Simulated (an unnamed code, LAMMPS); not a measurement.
# An extra electron or hole in a frame of ionic liquid triethylsulfonium TFSI- with water from 300 K (120 atoms), part 2 of 5

Does an extra electron or hole in a frame of ionic liquid triethylsulfonium TFSI- with water from 300 K (120 atoms) stay spread out, or do the atoms trap it?

unnamed code; Kohn-Sham DFT, PBE+D3(BJ), PAW (set soft_2), plane waves.

The cell: 24 C, 9 S, 51 H, 3 N, 15 O and 18 F. The network of contacts between molecules at the start is that of the classical potential that made the cell. Only the Γ point is sampled, in a cell whose shortest periodic width is 11 Å. The liquid is relaxed first.

So far. Step 2 (Single point at the start): The r.m.s. force at the start is 1.0 eV/Å.

## 3. Relaxation

With the cell held, the atoms are moved downhill towards a nearby minimum.

input.yaml

```yaml
crystal:
  lattice:
    - [11.4726, 0.0, 0.0]
    - [0.0, 11.4726, 0.0]
    - [0.0, 0.0, 11.4726]
  atoms:
    [... the 120 atom lines of step 2 ...]
kpoints:
  mp_grid: { grid: [1, 1, 1] }
hamiltonian:
  xc: pbe
  dispersion: d3bj
scf:
  occupations: { method: fermi_dirac, width: 0.05 }
output:
  forces: true
relax:
  f_tol: 0.06
  max_steps: 150
```

Run with:

```
dft run input.yaml --threads 4 --pin off --max-ram 12288MiB --backend cpu --events-out ev --progress --plain --runs-dir out
```

Numbers of over 12 decimals in the logs are rounded to 6 here.

Log:

```text
[...]
Crystal: 120 atoms, lattice volume = 1510.030 Å³
Basis set: ecut = 420 eV, 29423 PW (Γ), exchange–correlation on 160×160×160 points (8 copies of the dense FFT grid, shifted against one another)
Bands: 336, of which v1, the nominal top of the filled ones, is band 216 counted from 1 (215 counted from 0)
Symmetry: 1 space group operations
[...]
k-points: 1
[...]
SCF iter   1: F=—  HF=-39150.907445 eV  |F-HF|=—  |Δ(HF+E_count)|=         —  Δρ=5.97e-3  dr2=9.28e-1  ethr=1.77e-3  ⟨swp⟩=6.0  Hψ=1583  notcnv=0  defer=49
[...]
SCF iter   7: F=-39150.598692 eV  HF=-39150.598713 eV  |F-HF|=2.05e-5  |Δ(HF+E_count)|=   3.57e-5  Δρ=5.27e-5  dr2=4.46e-5  ethr=2.08e-8  ⟨swp⟩=2.0  Hψ=974  notcnv=0
SCF 1 converged in 7 iterations: F = -39150.598692 eV  dr2 = 4.46e-5
[...]
relax step   1: F+E_penalty+E_count = -39150.59869235 eV  Δ(F+E_penalty+E_count) = +0.000e0 eV  max|allowed force component| = 4.248e0 eV/Å  Δτ_max = 0.0000 Å  (7 SCF iters, dr2 threshold 9.00e-5 eV, accepted)
[...]
relax step   2: F+E_penalty+E_count = -39155.39144727 eV  Δ(F+E_penalty+E_count) = -4.793e0 eV  max|allowed force component| = 2.796e0 eV/Å  Δτ_max = 0.1979 Å  (7 SCF iters, dr2 threshold 1.00e-4 eV, accepted)
[...]
relax step   3: F+E_penalty+E_count = -39156.64836376 eV  Δ(F+E_penalty+E_count) = -1.257e0 eV  max|allowed force component| = 3.045e0 eV/Å  Δτ_max = 0.1947 Å  (7 SCF iters, dr2 threshold 1.00e-4 eV, accepted)
relax step   4: F+E_penalty+E_count = -39157.22754475 eV  Δ(F+E_penalty+E_count) = -5.792e-1 eV  max|allowed force component| = 1.745e0 eV/Å  Δτ_max = 0.2000 Å  (7 SCF iters, dr2 threshold 1.00e-4 eV, accepted)
relax step   5: F+E_penalty+E_count = -39157.60196932 eV  Δ(F+E_penalty+E_count) = -3.744e-1 eV  max|allowed force component| = 5.273e-1 eV/Å  Δτ_max = 0.1939 Å  (7 SCF iters, dr2 threshold 1.00e-4 eV, accepted)
relax step   6: F+E_penalty+E_count = -39157.80118185 eV  Δ(F+E_penalty+E_count) = -1.992e-1 eV  max|allowed force component| = 2.000e-1 eV/Å  Δτ_max = 0.2000 Å  (8 SCF iters, dr2 threshold 2.54e-5 eV, accepted)
relax step   7: F+E_penalty+E_count = -39157.91874933 eV  Δ(F+E_penalty+E_count) = -1.176e-1 eV  max|allowed force component| = 8.411e-1 eV/Å  Δτ_max = 0.1963 Å  (9 SCF iters, dr2 threshold 3.65e-6 eV, accepted)
relax step   8: F+E_penalty+E_count = -39157.89819243 eV  Δ(F+E_penalty+E_count) = +2.056e-2 eV  max|allowed force component| = 2.307e0 eV/Å  Δτ_max = 0.1924 Å  (7 SCF iters, dr2 threshold 1.00e-4 eV, rejected (line search))
relax step   9: F+E_penalty+E_count = -39157.99854642 eV  Δ(F+E_penalty+E_count) = -7.980e-2 eV  max|allowed force component| = 6.173e-1 eV/Å  Δτ_max = 0.0962 Å  (10 SCF iters, accepted)
relax step  10: F+E_penalty+E_count = -39158.07442895 eV  Δ(F+E_penalty+E_count) = -7.588e-2 eV  max|allowed force component| = 5.539e-1 eV/Å  Δτ_max = 0.0963 Å  (6 SCF iters, dr2 threshold 1.00e-4 eV, accepted)
relax step  11: F+E_penalty+E_count = -39158.12330269 eV  Δ(F+E_penalty+E_count) = -4.887e-2 eV  max|allowed force component| = 1.264e0 eV/Å  Δτ_max = 0.1448 Å  (6 SCF iters, dr2 threshold 1.00e-4 eV, accepted)
relax step  12: F+E_penalty+E_count = -39158.10531077 eV  Δ(F+E_penalty+E_count) = +1.799e-2 eV  max|allowed force component| = 2.630e0 eV/Å  Δτ_max = 0.1915 Å  (7 SCF iters, dr2 threshold 1.00e-4 eV, rejected (line search))
relax step  13: F+E_penalty+E_count = -39158.18418042 eV  Δ(F+E_penalty+E_count) = -6.088e-2 eV  max|allowed force component| = 9.493e-1 eV/Å  Δτ_max = 0.0941 Å  (9 SCF iters, accepted)
relax step  14: F+E_penalty+E_count = -39158.23783033 eV  Δ(F+E_penalty+E_count) = -5.365e-2 eV  max|allowed force component| = 6.454e-1 eV/Å  Δτ_max = 0.1000 Å  (6 SCF iters, dr2 threshold 1.00e-4 eV, accepted)
relax step  15: F+E_penalty+E_count = -39158.30306473 eV  Δ(F+E_penalty+E_count) = -6.523e-2 eV  max|allowed force component| = 2.501e-1 eV/Å  Δτ_max = 0.1443 Å  (6 SCF iters, dr2 threshold 1.00e-4 eV, accepted)
relax step  16: F+E_penalty+E_count = -39158.36609496 eV  Δ(F+E_penalty+E_count) = -6.303e-2 eV  max|allowed force component| = 2.626e-1 eV/Å  Δτ_max = 0.1987 Å  (8 SCF iters, dr2 threshold 9.39e-6 eV, accepted)
relax step  17: F+E_penalty+E_count = -39158.33755747 eV  Δ(F+E_penalty+E_count) = +2.854e-2 eV  max|allowed force component| = 1.610e0 eV/Å  Δτ_max = 0.1953 Å  (8 SCF iters, dr2 threshold 1.04e-5 eV, rejected (line search))
relax step  18: F+E_penalty+E_count = -39158.39344025 eV  Δ(F+E_penalty+E_count) = -2.735e-2 eV  max|allowed force component| = 1.705e-1 eV/Å  Δτ_max = 0.0976 Å  (10 SCF iters, accepted)
relax step  19: F+E_penalty+E_count = -39158.41407014 eV  Δ(F+E_penalty+E_count) = -2.063e-2 eV  max|allowed force component| = 4.720e-1 eV/Å  Δτ_max = 0.0959 Å  (7 SCF iters, dr2 threshold 1.23e-5 eV, accepted)
relax step  20: F+E_penalty+E_count = -39158.41841952 eV  Δ(F+E_penalty+E_count) = -4.349e-3 eV  max|allowed force component| = 1.207e0 eV/Å  Δτ_max = 0.1426 Å  (6 SCF iters, dr2 threshold 9.39e-5 eV, accepted)
[...]
relax step  23: F+E_penalty+E_count = -39158.52067359 eV  Δ(F+E_penalty+E_count) = -1.105e-2 eV  max|allowed force component| = 1.027e0 eV/Å  Δτ_max = 0.1121 Å  (7 SCF iters, dr2 threshold 1.05e-5 eV, accepted)
relax step  24: F+E_penalty+E_count = -39158.55912705 eV  Δ(F+E_penalty+E_count) = -3.845e-2 eV  max|allowed force component| = 5.363e-1 eV/Å  Δτ_max = 0.0745 Å  (6 SCF iters, dr2 threshold 1.00e-4 eV, accepted)
relax step  25: F+E_penalty+E_count = -39158.60811771 eV  Δ(F+E_penalty+E_count) = -4.899e-2 eV  max|allowed force component| = 3.100e-1 eV/Å  Δτ_max = 0.1931 Å  (7 SCF iters, dr2 threshold 7.84e-5 eV, accepted)
relax step  26: F+E_penalty+E_count = -39158.62144284 eV  Δ(F+E_penalty+E_count) = -1.333e-2 eV  max|allowed force component| = 1.115e0 eV/Å  Δτ_max = 0.1928 Å  (8 SCF iters, dr2 threshold 2.62e-5 eV, accepted)
relax step  27: F+E_penalty+E_count = -39158.63677347 eV  Δ(F+E_penalty+E_count) = -1.533e-2 eV  max|allowed force component| = 9.023e-1 eV/Å  Δτ_max = 0.0551 Å  (5 SCF iters, dr2 threshold 1.00e-4 eV, accepted)
relax step  28: F+E_penalty+E_count = -39158.68754839 eV  Δ(F+E_penalty+E_count) = -5.077e-2 eV  max|allowed force component| = 1.408e-1 eV/Å  Δτ_max = 0.2000 Å  (7 SCF iters, dr2 threshold 1.00e-4 eV, accepted)
relax step  29: F+E_penalty+E_count = -39158.71603904 eV  Δ(F+E_penalty+E_count) = -2.849e-2 eV  max|allowed force component| = 2.067e-1 eV/Å  Δτ_max = 0.1560 Å  (10 SCF iters, accepted)
relax step  30: F+E_penalty+E_count = -39158.72739564 eV  Δ(F+E_penalty+E_count) = -1.136e-2 eV  max|allowed force component| = 3.807e-1 eV/Å  Δτ_max = 0.0777 Å  (10 SCF iters, accepted)
relax step  31: F+E_penalty+E_count = -39158.73745476 eV  Δ(F+E_penalty+E_count) = -1.006e-2 eV  max|allowed force component| = 4.969e-1 eV/Å  Δτ_max = 0.1347 Å  (7 SCF iters, dr2 threshold 1.00e-4 eV, accepted)
relax step  32: F+E_penalty+E_count = -39158.74974839 eV  Δ(F+E_penalty+E_count) = -1.229e-2 eV  max|allowed force component| = 5.899e-1 eV/Å  Δτ_max = 0.1131 Å  (7 SCF iters, dr2 threshold 1.00e-4 eV, accepted)
relax step  33: F+E_penalty+E_count = -39158.75865879 eV  Δ(F+E_penalty+E_count) = -8.910e-3 eV  max|allowed force component| = 4.197e-1 eV/Å  Δτ_max = 0.0626 Å  (6 SCF iters, dr2 threshold 1.00e-4 eV, accepted)
[...]
relax step  47: F+E_penalty+E_count = -39158.83023001 eV  Δ(F+E_penalty+E_count) = -2.806e-3 eV  max|allowed force component| = 4.096e-1 eV/Å  Δτ_max = 0.0265 Å  (5 SCF iters, dr2 threshold 1.00e-4 eV, accepted)
relax step  48: F+E_penalty+E_count = -39158.83486926 eV  Δ(F+E_penalty+E_count) = -4.639e-3 eV  max|allowed force component| = 1.504e-1 eV/Å  Δτ_max = 0.0552 Å  (6 SCF iters, dr2 threshold 1.00e-4 eV, accepted)
relax step  49: F+E_penalty+E_count = -39158.83690221 eV  Δ(F+E_penalty+E_count) = -2.033e-3 eV  max|allowed force component| = 1.460e-1 eV/Å  Δτ_max = 0.0833 Å  (10 SCF iters, accepted)
relax step  50: F+E_penalty+E_count = -39158.83834065 eV  Δ(F+E_penalty+E_count) = -1.438e-3 eV  max|allowed force component| = 1.350e-1 eV/Å  Δτ_max = 0.0155 Å  (8 SCF iters, accepted)
relax step  51: F+E_penalty+E_count = -39158.84118166 eV  Δ(F+E_penalty+E_count) = -2.841e-3 eV  max|allowed force component| = 1.834e-1 eV/Å  Δτ_max = 0.0556 Å  (6 SCF iters, dr2 threshold 1.56e-5 eV, accepted)
relax step  52: F+E_penalty+E_count = -39158.84312756 eV  Δ(F+E_penalty+E_count) = -1.946e-3 eV  max|allowed force component| = 1.838e-1 eV/Å  Δτ_max = 0.0597 Å  (6 SCF iters, dr2 threshold 2.87e-5 eV, accepted)
relax step  53: F+E_penalty+E_count = -39158.84561225 eV  Δ(F+E_penalty+E_count) = -2.485e-3 eV  max|allowed force component| = 1.347e-1 eV/Å  Δτ_max = 0.1174 Å  (7 SCF iters, dr2 threshold 3.38e-5 eV, accepted)
relax step  54: F+E_penalty+E_count = -39158.84622143 eV  Δ(F+E_penalty+E_count) = -6.092e-4 eV  max|allowed force component| = 1.854e-1 eV/Å  Δτ_max = 0.0762 Å  (7 SCF iters, dr2 threshold 9.75e-6 eV, accepted)
relax step  55: F+E_penalty+E_count = -39158.84873820 eV  Δ(F+E_penalty+E_count) = -2.517e-3 eV  max|allowed force component| = 2.260e-1 eV/Å  Δτ_max = 0.0377 Å  (5 SCF iters, dr2 threshold 1.85e-5 eV, accepted)
relax step  56: F+E_penalty+E_count = -39158.85092012 eV  Δ(F+E_penalty+E_count) = -2.182e-3 eV  max|allowed force component| = 5.203e-2 eV/Å  Δτ_max = 0.0478 Å  (6 SCF iters, dr2 threshold 5.11e-5 eV, accepted)
[...]
relax step  57: F+E_penalty+E_count = -39158.85092166 eV  Δ(F+E_penalty+E_count) = -1.535e-6 eV  max|allowed force component| = 5.210e-2 eV/Å  Δτ_max = 0.0000 Å  (4 SCF iters, accepted)
SCF converged after 4 iterations
Free energy (F): -39158.850922 eV
[...]
Internal energy: -39158.850922 eV  (E = F + TS)
E sigma→0 (E₀):  -39158.850922 eV
Fermi energy:    1.635730 eV
[...]
--- Forces (eV/Å), atoms counted from 1 ---
  atom   1  C     -0.00203405    -0.00731234     0.00678241
  atom   2  C     -0.01525511     0.00646146    -0.00458577
  atom   3  S      0.01857167    -0.00530853     0.00432031
  atom   4  C     -0.00085152     0.01159884     0.00193724
  atom   5  C      0.00249213    -0.00357629    -0.00068955
  atom   6  C      0.00431168     0.00605393    -0.01216599
  atom   7  C     -0.00171317     0.00051958     0.00652462
  atom   8  H     -0.00263415    -0.00338162     0.00067854
  atom   9  H      0.00386828     0.00125227    -0.00701100
  atom  10  H      0.00253162     0.00508731    -0.00084651
  atom  11  H      0.00421529     0.00189640    -0.00340868
  atom  12  H     -0.00242029     0.00042131     0.00645087
  atom  13  H     -0.00428710     0.00153548    -0.00192142
  atom  14  H     -0.00254517    -0.00520063     0.00121330
[...]
atom 119  H     -0.00474034    -0.00101599     0.00632886
  atom 120  H      0.00500287     0.00106069    -0.00653538
  max |Σ_I F_I| component: 2.39e-4 eV/Å
--- Relaxed structure (57 steps of the walk, 54 accepted, 0 SCFs on fresh bases) ---
  F+E_penalty+E_count = -39158.85092166 eV   max|allowed force component| = 5.210e-2 eV/Å
  atoms:
    - { symbol: C, position: [0.356692, 0.168392, 0.767394] }
    - { symbol: C, position: [0.242950, 0.101586, 0.753768] }
    - { symbol: S, position: [0.263576, 0.946342, 0.778473] }
    - { symbol: C, position: [0.114126, 0.893690, 0.789231] }
[...]
- { symbol: H, position: [0.658620, -6.736379616355018e-5, 0.610130] }
```

Elapsed: 11 min, on 4 threads of Intel Xeon at 2.80GHz (Skylake/Cascade Lake), shared host; peak memory 1.8 GiB; 35 min of CPU time.

The relaxation converged after 57 steps, 8.25 eV below its start, with a largest force component of 0.052 eV/Å.

(Continued in part 3 of 5.)

[Logs are printed without paths, hosts, clocks, repeated set-up lines and the standing remarks that a program may print on its own settings, such as how far it seeks lower states.]

[Hosts, paths, dates, database ids (printed as entryN), source tags and the programs' standing remarks are cut or masked in the printed files.]
